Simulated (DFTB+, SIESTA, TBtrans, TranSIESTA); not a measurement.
# hexatrienedithiolate between two C chains (relaxed at zero bias, lead layers held): electron transport

Aim: how much does the transmission of hexatrienedithiolate between two C chains (relaxed at zero bias, lead layers held) hang on the level of theory, and what does each level cost? The current runs along the third cell vector; the first and last atoms are layers of the leads.

Method: PBE, numerical atomic orbitals (DZP), PseudoDojo norm-conserving files converted to PSML; other levels are named step by step, in the first sound run; inputs show where later runs differ, in SIESTA 5.4.2, TranSIESTA 5.4.2, TBtrans 5.4.2, DFTB+ 25.1 with libNEGF and DFTB+ 25.1.

### 1. Starting point

The cell holds 30 atoms: 22 C, 2 S and 6 H. Its edges and angles: a = 11.441 Å, b = 9.000 Å, c = 30.329 Å, α = 90.0°, β = 90.0°, γ = 90.0°. Regions: left electrode layer, 6 atoms (6 C); scattering region, 18 atoms (10 C, 2 S and 6 H); right electrode layer, 6 atoms (6 C). Vacuum lies along a and b. The structure's axis is c.

### 2. Relaxing the channel

Contact distances set the coupling to the leads, so they are relaxed before any transport step; the lead layers are held so that they stay copies of the electrode cell.

RELAX.fdf

```
SystemLabel RELAX
NumberOfAtoms 30
NumberOfSpecies 3
%block ChemicalSpeciesLabel
  1 6 C
  2 16 S
  3 1 H
%endblock ChemicalSpeciesLabel
LatticeConstant 1.0 Ang
%block LatticeVectors
  11.440659 0.000000 0.000000
  0.000000 9.000000 0.000000
  0.000000 0.000000 30.328982
%endblock LatticeVectors
AtomicCoordinatesFormat Ang
%block AtomicCoordinatesAndAtomicSpecies
  5.720330 4.500000 0.640000 1
  5.720330 4.500000 1.920000 1
  5.720330 4.500000 3.200000 1
  5.720330 4.500000 4.480000 1
  5.720330 4.500000 5.760000 1
  5.720330 4.500000 7.040000 1
  5.720330 4.500000 8.320000 1
  5.720330 4.500000 9.600000 1
  4.413928 4.499987 10.764394 2
  4.262035 4.499984 12.487368 1
  3.250007 4.499979 12.882304 3
  6.331074 4.499994 12.907013 3
  5.320505 4.499989 13.309719 1
  5.191500 4.499987 14.751636 1
  4.182136 4.499982 15.159432 3
  7.258533 4.499993 15.169550 3
  6.249169 4.499989 15.577346 1
  6.120162 4.499983 17.019262 1
  5.109593 4.499980 17.421967 3
  8.190659 4.499981 17.446682 3
  7.178630 4.499979 17.841616 1
  7.026733 4.499970 19.564590 2
  5.720330 4.500000 20.728982 1
  5.720330 4.500000 22.008982 1
  5.720330 4.500000 23.288982 1
  5.720330 4.500000 24.568982 1
  5.720330 4.500000 25.848982 1
  5.720330 4.500000 27.128982 1
  5.720330 4.500000 28.408982 1
  5.720330 4.500000 29.688982 1
%endblock AtomicCoordinatesAndAtomicSpecies
XC.Functional GGA
XC.Authors PBE
PAO.BasisSize DZP
PAO.EnergyShift 0.01 Ry
PAO.SplitNorm 0.15
Mesh.Cutoff 250 Ry
ElectronicTemperature 800 K
Spin non-polarized
MaxSCFIterations 100
SCF.MustConverge false
SCF.DM.Tolerance 0.0002
SCF.H.Tolerance 0.002 eV
SCF.Mixer.Method Pulay
SCF.Mixer.Weight 0.1
SCF.Mixer.History 10
WriteMullikenPop 1
%block kgrid.MonkhorstPack
  1 0 0 0.0
  0 1 0 0.0
  0 0 3 0.0
%endblock kgrid.MonkhorstPack
MD.TypeOfRun Broyden
MD.Steps 40
MD.MaxForceTol 0.05 eV/Ang
MD.MaxDispl 0.15 Ang
Geometry.Must.Converge false
WriteForces true
WriteMDXmol true
%block Geometry.Constraints
  atom [1 -- 6]
  atom [25 -- 30]
%endblock Geometry.Constraints
```

The run is started by

```console
$ OMP_NUM_THREADS=1 mpirun -n 2 siesta RELAX.fdf > relax.out
```

Output:

```text
[set-up: chosen lines alone; mixer, timer, moment and ruler lines and repeats of a warning are left out throughout]
                           *  WELCOME TO SIESTA  *
reinit: Reading from file RELAX.fdf
reinit: System Label: RELAX
%block PAO.Basis                 # Define Basis set
# WARNING: This information might be incomplete!
C                     2                    # Species label, number of l-shells
 n=2   0   2                         # n, l, Nzeta
   4.484      3.048
   1.000      1.000
 n=2   1   2 P   1                   # n, l, Nzeta, Polarization, NzetaPol
   5.436      3.692
   1.000      1.000
S                     2                    # Species label, number of l-shells
 n=3   0   2                         # n, l, Nzeta
   4.449      3.085
   1.000      1.000
 n=3   1   2 P   1                   # n, l, Nzeta, Polarization, NzetaPol
   5.501      3.851
   1.000      1.000
H                     1                    # Species label, number of l-shells
 n=1   0   2 P   1                   # n, l, Nzeta, Polarization, NzetaPol
   5.233      3.529
   1.000      1.000
%endblock PAO.Basis
siesta: System type = chain
initatomlists: Number of atoms, orbitals, and projectors:     30   342   242
redata: Spin configuration                          = none
redata: Mesh Cutoff                                 =   250.0000 Ry
redata: Max. number of SCF Iter                     =      100
Total number of electrons:   106.000000
siesta: k-grid: Number of k-points = 2
  [ 1 -- 6 ]
  [ 25 -- 30 ]
                        Begin Broyden opt. move =      0
Attempting to read DM from file... Failed...
InitMesh: MESH = 120 x 90 x 300 = 3240000
InitMesh: Mesh cutoff (required, used) =   250.000   270.414 Ry
[...]
iscf     Eharris(eV)        E_KS(eV)     FreeEng(eV)     dDmax    Ef(eV) dHmax(eV)
   scf:    1    -4242.984640    -4250.800827    -4250.925479  1.933847 -5.679149 11.488351
   scf:    2    -4268.293614    -4264.354259    -4264.389267  0.271996 -5.460236  6.416046
   scf:    3    -4267.824917    -4266.250716    -4266.288853  0.033782 -5.306233  4.264929
   scf:    4    -4268.935008    -4268.161073    -4268.207615  0.071509 -4.802902  1.881112
   scf:    5    -4268.575427    -4268.418375    -4268.469916  0.036947 -4.497211  1.133768
   scf:    6    -4268.551502    -4268.514556    -4268.567788  0.017502 -4.354440  0.306506
   scf:    7    -4268.524875    -4268.524899    -4268.578716  0.006171 -4.318604  0.238181
   scf:    8    -4268.532636    -4268.531561    -4268.586030  0.005777 -4.315767  0.109453
   scf:    9    -4268.531792    -4268.531782    -4268.586700  0.001465 -4.314305  0.082015
   scf:   10    -4268.533055    -4268.532602    -4268.587406  0.001445 -4.317484  0.010098
   scf:   11    -4268.532269    -4268.532442    -4268.587439  0.000459 -4.316919  0.007016
   scf:   12    -4268.532430    -4268.532441    -4268.587453  0.000472 -4.319263  0.005355
[... 103 or more further cycles, with the geometry moves between them ...]
   scf:    2    -4270.751149    -4270.756824    -4270.812106  0.001909 -4.339406  0.171508
   scf:    3    -4270.759484    -4270.759397    -4270.814864  0.001700 -4.338837  0.004998
   scf:    4    -4270.759263    -4270.759331    -4270.814866  0.000062 -4.338978  0.000981
SCF Convergence by DM+H criterion
max |DM_out - DM_in|         :     0.0000620044
max |H_out - H_in|      (eV) :     0.0009812842
SCF cycle converged after 4 iterations
[...]
siesta: E_KS(eV) =            -4270.7593
[...]
Max    0.054825    constrained
[...]
Begin Broyden opt. move =     26
[...]
InitMesh: MESH = 120 x 90 x 300 = 3240000
InitMesh: Mesh cutoff (required, used) =   250.000   270.414 Ry
[...]
iscf     Eharris(eV)        E_KS(eV)     FreeEng(eV)     dDmax    Ef(eV) dHmax(eV)
   scf:    1    -4270.759056    -4270.760860    -4270.815911  0.001207 -4.338111  0.040417
   scf:    2    -4270.739206    -4270.754122    -4270.808772  0.002667 -4.338604  0.289334
   scf:    3    -4270.761248    -4270.760952    -4270.816034  0.002402 -4.338271  0.006734
   scf:    4    -4270.760760    -4270.760858    -4270.816039  0.000075 -4.338410  0.000771
SCF Convergence by DM+H criterion
max |DM_out - DM_in|         :     0.0000752088
max |H_out - H_in|      (eV) :     0.0007706588
SCF cycle converged after 4 iterations
[...]
siesta: E_KS(eV) =            -4270.7609
[...]
Max    0.051848    constrained
[...]
Begin Broyden opt. move =     27
[...]
InitMesh: MESH = 120 x 90 x 300 = 3240000
InitMesh: Mesh cutoff (required, used) =   250.000   270.414 Ry
[...]
iscf     Eharris(eV)        E_KS(eV)     FreeEng(eV)     dDmax    Ef(eV) dHmax(eV)
   scf:    1    -4270.759749    -4270.763725    -4270.818096  0.002538 -4.336646  0.070118
   scf:    2    -4270.698393    -4270.743077    -4270.797227  0.004658 -4.338215  0.502072
   scf:    3    -4270.765768    -4270.764002    -4270.818492  0.004172 -4.337030  0.012171
   scf:    4    -4270.763654    -4270.763834    -4270.818511  0.000167 -4.337312  0.002125
   scf:    5    -4270.763839    -4270.763837    -4270.818513  0.000021 -4.337295  0.001207
SCF Convergence by DM+H criterion
max |DM_out - DM_in|         :     0.0000207729
max |H_out - H_in|      (eV) :     0.0012071048
SCF cycle converged after 5 iterations
[...]
siesta: E_KS(eV) =            -4270.7638
[...]
Max    0.040459    constrained
[...]
outcoor: Relaxed atomic coordinates (Ang):
[...]
siesta: Final energy (eV):
siesta:  Band Struct. =   -1327.880417
siesta:       Kinetic =    2702.205653
siesta:       Hartree =    6245.640714
siesta:         Edftu =       0.000000
siesta:       Eso     =       0.000000
siesta:    Ext. field =       0.000000
siesta:         Exch. =   -1362.480702
siesta:         Corr. =    -124.895020
siesta:     Bulk bias =       0.000000
siesta:   Exch.-corr. =   -1487.375723
siesta:  Ion-electron =  -14914.097085
siesta:       Ion-ion =    3182.862605
siesta:       Ekinion =       0.000000
siesta: D3 dispersion =       0.000000
siesta:         Total =   -4270.763837
siesta:         Fermi =      -4.337295
siesta: Atomic forces (eV/Ang):
siesta:      1   -0.001019   -0.000000    1.851898
siesta:      2   -0.001414    0.000000   -1.912875
siesta:      3   -0.003762   -0.000000    2.055515
siesta:      4    0.067816    0.000001   -2.342689
siesta:      5    0.070345   -0.000002    2.783455
siesta:      6   -0.054013    0.000010    0.801576
siesta:      7   -0.030450   -0.000002    0.004662
siesta:      8   -0.039360   -0.000003   -0.015794
siesta:      9   -0.038126   -0.000012    0.005109
siesta:     10   -0.021765   -0.000001    0.005689
siesta:     11   -0.018259   -0.000002    0.025047
siesta:     12   -0.020986    0.000001    0.008784
siesta:     13   -0.024995    0.000001   -0.001709
siesta:     14   -0.001666    0.000003    0.010486
siesta:     15    0.001422    0.000004    0.010729
siesta:     16   -0.000860    0.000002   -0.010789
siesta:     17    0.000647    0.000001   -0.010233
siesta:     18    0.026874    0.000004    0.000739
siesta:     19    0.019996    0.000001   -0.008361
siesta:     20    0.019839   -0.000002   -0.026106
siesta:     21    0.020007   -0.000001   -0.003713
siesta:     22    0.036827   -0.000012   -0.004900
siesta:     23    0.040459   -0.000002    0.014931
siesta:     24    0.030506   -0.000002   -0.005758
siesta:     25    0.053898    0.000005   -0.801204
siesta:     26   -0.070335   -0.000001   -2.783136
siesta:     27   -0.067824    0.000002    2.342646
siesta:     28    0.003763   -0.000000   -2.055255
siesta:     29    0.001414    0.000000    1.912981
siesta:     30    0.001020   -0.000000   -1.851722
siesta: ----------------------------------------
siesta:    Tot   -0.000003   -0.000009    0.000003
[...]
WARNING: BASIS_ENTHALPY and BASIS_HARRIS_ENTHALPY files are deprecated. They will be removed in future releases.
[...]
Mulliken Atomic Populations:
Atom #   charge [q] valence [e]  Species
     1    -0.003910    4.003910  C
     2    -0.006210    4.006210  C
     3    -0.007227    4.007227  C
     4    -0.011295    4.011295  C
     5    -0.021632    4.021632  C
     6    -0.026256    4.026256  C
     7    -0.000079    4.000079  C
     8    -0.092564    4.092564  C
     9     0.175502    5.824498  S
    10     0.200647    3.799353  C
    11    -0.195355    1.195355  H
    12    -0.217535    1.217535  H
    13     0.203581    3.796419  C
    14     0.217653    3.782347  C
    15    -0.215302    1.215302  H
    16    -0.215302    1.215302  H
    17     0.217662    3.782338  C
    18     0.203591    3.796409  C
    19    -0.217535    1.217535  H
    20    -0.195365    1.195365  H
    21     0.200660    3.799340  C
    22     0.175479    5.824521  S
    23    -0.092581    4.092581  C
    24    -0.000079    4.000079  C
    25    -0.026263    4.026263  C
    26    -0.021636    4.021636  C
    27    -0.011304    4.011304  C
    28    -0.007225    4.007225  C
    29    -0.006217    4.006217  C
    30    -0.003906    4.003906  C
--------------------
 Total    -0.000000
[...]
Job completed
Job completed
```

Elapsed: 8.2 min, on 2 MPI ranks of Intel Xeon Platinum 8488C (Sapphire Rapids), shared host; peak memory 0.88 GiB.

The steps of the relaxation (22 of 27):

```tsv
step	energy less that of the first step (eV)
1	0.0000
2	-0.8782
3	-1.1895
5	-1.5642
6	-1.7004
7	-1.8037
8	-1.9310
10	-2.0082
11	-2.0354
12	-2.0526
13	-2.0815
15	-2.1002
16	-2.1171
17	-2.1598
18	-2.1802
20	-2.1997
21	-2.2122
22	-2.2149
23	-2.2202
25	-2.2258
26	-2.2270
27	-2.2286
```

The atoms that moved most (Å):

```tsv
atom	dx	dy	dz	length
C8	-0.433	0.000	0.031	0.434
C23	0.433	0.000	-0.031	0.434
S22	0.427	0.000	0.077	0.434
S9	-0.427	0.000	-0.077	0.434
C24	0.215	0.000	-0.042	0.219
C7	-0.215	0.000	0.042	0.219
H12	0.141	0.000	-0.080	0.162
H19	-0.141	0.000	0.080	0.162
```

The relaxed structure:

```xyz
30
Lattice="11.4407 0.0000 0.0000 0.0000 9.0000 0.0000 0.0000 0.0000 30.3290" Properties=species:S:1:pos:R:3
C     5.7203    4.5000    0.6400
C     5.7203    4.5000    1.9200
C     5.7203    4.5000    3.2000
C     5.7203    4.5000    4.4800
C     5.7203    4.5000    5.7600
C     5.7203    4.5000    7.0400
C     5.5056    4.5000    8.3617
C     5.2873    4.5000    9.6306
S     3.9870    4.5000   10.6874
C     4.3458    4.5000   12.3906
H     3.3339    4.5000   12.8584
H     6.4724    4.5000   12.8273
C     5.4389    4.5000   13.2392
C     5.2269    4.5000   14.6756
H     4.1640    4.5000   15.0103
H     7.2767    4.5000   15.3187
C     6.2138    4.5000   15.6534
C     6.0017    4.5000   17.0898
H     4.9683    4.5000   17.5017
H     8.1067    4.5000   17.4706
C     7.0949    4.5000   17.9383
S     7.4537    4.5000   19.6416
C     6.1533    4.5000   20.6984
C     5.9351    4.5000   21.9673
C     5.7203    4.5000   23.2890
C     5.7203    4.5000   24.5690
C     5.7203    4.5000   25.8490
C     5.7203    4.5000   27.1290
C     5.7203    4.5000   28.4090
C     5.7203    4.5000   29.6890
```

This step gave:

| Item | Value |
| --- | --- |
| free energy | -4270.8185 eV |
| Fermi energy | -4.337 eV |
| orbitals | 342 |
| largest force component on a free atom | 0.04046 eV/Å |
| geometry steps | 28 |

The path lists 27 of the run's 28 geometries; the energy of the last one is missing from the table. From the first geometry to the last the energy changes by -2.23 eV.

### 3. The electrode

This step: PBE, numerical atomic orbitals (DZP), PseudoDojo norm-conserving files converted to PSML; periodic bulk run (SIESTA 5.4.2).

System of this step: principal layer of the lead. The cell holds 6 atoms: 6 C. Cell: a = 11.441 Å, b = 9.000 Å, c = 7.680 Å, α = 90.0°, β = 90.0°, γ = 90.0°. Vacuum lies along a and b. The structure's axis is c.

First the electrode alone: a periodic run of one principal layer, saved for the self-energies. Its Fermi level is the reference for all that follows.

ELEC.fdf

```
SystemLabel ELEC
NumberOfAtoms 6
NumberOfSpecies 3
%block ChemicalSpeciesLabel
  1 6 C
  2 16 S
  3 1 H
%endblock ChemicalSpeciesLabel
LatticeConstant 1.0 Ang
%block LatticeVectors
  11.440659 0.000000 0.000000
  0.000000 9.000000 0.000000
  0.000000 0.000000 7.680000
%endblock LatticeVectors
AtomicCoordinatesFormat Ang
%block AtomicCoordinatesAndAtomicSpecies
  5.720330 4.500000 0.640000 1
  5.720330 4.500000 1.920000 1
  5.720330 4.500000 3.200000 1
  5.720330 4.500000 4.480000 1
  5.720330 4.500000 5.760000 1
  5.720330 4.500000 7.040000 1
%endblock AtomicCoordinatesAndAtomicSpecies
XC.Functional GGA
XC.Authors PBE
PAO.BasisSize DZP
PAO.EnergyShift 0.01 Ry
PAO.SplitNorm 0.15
Mesh.Cutoff 250 Ry
ElectronicTemperature 300 K
Spin non-polarized
MaxSCFIterations 200
SCF.MustConverge true
SCF.DM.Tolerance 0.0001
SCF.H.Tolerance 0.001 eV
SCF.Mixer.Method Pulay
SCF.Mixer.Weight 0.1
SCF.Mixer.History 10
WriteMullikenPop 1
%block kgrid.MonkhorstPack
  1 0 0 0.0
  0 1 0 0.0
  0 0 40 0.0
%endblock kgrid.MonkhorstPack
Diag.ParallelOverK true
TS.HS.Save true
TS.DE.Save true
```

The run is started by

```console
$ OMP_NUM_THREADS=1 mpirun -n 2 siesta ELEC.fdf > dzp.lead.out
```

Output:

```text
[set-up: chosen lines alone; mixer, timer, moment and ruler lines and repeats of a warning are left out throughout]
                           *  WELCOME TO SIESTA  *
reinit: Reading from file ELEC.fdf
reinit: System Label: ELEC
%block PAO.Basis                 # Define Basis set
# WARNING: This information might be incomplete!
C                     2                    # Species label, number of l-shells
 n=2   0   2                         # n, l, Nzeta
   4.484      3.048
   1.000      1.000
 n=2   1   2 P   1                   # n, l, Nzeta, Polarization, NzetaPol
   5.436      3.692
   1.000      1.000
S                     2                    # Species label, number of l-shells
 n=3   0   2                         # n, l, Nzeta
   4.449      3.085
   1.000      1.000
 n=3   1   2 P   1                   # n, l, Nzeta, Polarization, NzetaPol
   5.501      3.851
   1.000      1.000
H                     1                    # Species label, number of l-shells
 n=1   0   2 P   1                   # n, l, Nzeta, Polarization, NzetaPol
   5.233      3.529
   1.000      1.000
%endblock PAO.Basis
siesta: System type = chain
initatomlists: Number of atoms, orbitals, and projectors:      6    78    48
redata: Spin configuration                          = none
redata: Mesh Cutoff                                 =   250.0000 Ry
redata: Max. number of SCF Iter                     =      200
Total number of electrons:    24.000000
siesta: k-grid: Number of k-points = 21
Attempting to read DM from file... Failed...
InitMesh: MESH = 120 x 90 x 80 = 864000
InitMesh: Mesh cutoff (required, used) =   250.000   276.377 Ry
[...]
iscf     Eharris(eV)        E_KS(eV)     FreeEng(eV)     dDmax    Ef(eV) dHmax(eV)
   scf:    1     -981.217787     -973.692710     -973.696396  1.930714 -6.345003  3.826156
   scf:    2     -973.997832     -973.847327     -973.851012  0.010753 -6.102167  3.251897
   scf:    3     -974.534848     -974.262628     -974.266309  0.067552 -4.763686  0.082286
   scf:    4     -974.116046     -974.200446     -974.204129  0.031339 -5.418907  1.286110
   scf:    5     -974.304414     -974.263055     -974.266736  0.028363 -4.840224  0.020237
   scf:    6     -974.263069     -974.263062     -974.266743  0.000130 -4.836341  0.012994
mix: Pulay -- inversion failed, > SVD [rank/size] 2 / 5
   scf:    7     -974.263072     -974.263068     -974.266749  0.000303 -4.830394  0.000169
   scf:    8     -974.263068     -974.263068     -974.266749  0.000005 -4.830448  0.000094
SCF Convergence by DM+H criterion
max |DM_out - DM_in|         :     0.0000046517
max |H_out - H_in|      (eV) :     0.0000941477
SCF cycle converged after 8 iterations
[...]
siesta: E_KS(eV) =             -974.2631
[...]
Max    0.004795    constrained
[...]
siesta: Final energy (eV):
siesta:  Band Struct. =    -314.489354
siesta:       Kinetic =     656.708839
siesta:       Hartree =    1424.907241
siesta:         Edftu =       0.000000
siesta:       Eso     =       0.000000
siesta:    Ext. field =       0.000000
siesta:         Exch. =    -314.771455
siesta:         Corr. =     -28.551748
siesta:     Bulk bias =       0.000000
siesta:   Exch.-corr. =    -343.323204
siesta:  Ion-electron =   -3447.453200
siesta:       Ion-ion =     734.897255
siesta:       Ekinion =       0.000000
siesta: D3 dispersion =       0.000000
siesta:         Total =    -974.263068
siesta:         Fermi =      -4.830448
[...]
WARNING: BASIS_ENTHALPY and BASIS_HARRIS_ENTHALPY files are deprecated. They will be removed in future releases.
[...]
Mulliken Atomic Populations:
Atom #   charge [q] valence [e]  Species
     1     0.000022    3.999978  C
     2    -0.000044    4.000044  C
     3     0.000022    3.999978  C
     4     0.000022    3.999978  C
     5    -0.000044    4.000044  C
     6     0.000022    3.999978  C
--------------------
 Total    -0.000000
[...]
Job completed
Job completed
```

Wall time 8.1 s (2 MPI ranks); peak memory 0.45 GiB.

This step gave:

```yaml
free_energy: -974.2667 eV
fermi_energy: -4.830 eV
orbitals: 78
largest_coupling_past_the_next_principal_layer: 0 eV
```

SIESTA lists orbital radii in bohr. The longest on the lead's atoms, 5.44 bohr, is 2.88 Å, so two such orbitals overlap up to 5.75 Å; the nearest atoms of layers two apart are 8.96 Å apart. The projectors of the pseudopotentials let the Hamiltonian reach a little farther than the overlap.

The open system couples each principal layer to its neighbours alone. The stored Hamiltonian has no element past the next layer.

[end of part 1 of 5]

[Logs are printed without paths, hosts, clocks, repeated set-up lines and the standing remarks that a program may print on its own settings, such as how far it seeks lower states.]

[Hosts, paths, dates, database ids (printed as entryN), source tags and the programs' standing remarks are cut or masked in the printed files.]

[The hand estimate by Mott's formula is printed only where it lies within 25 % of the full integral.]
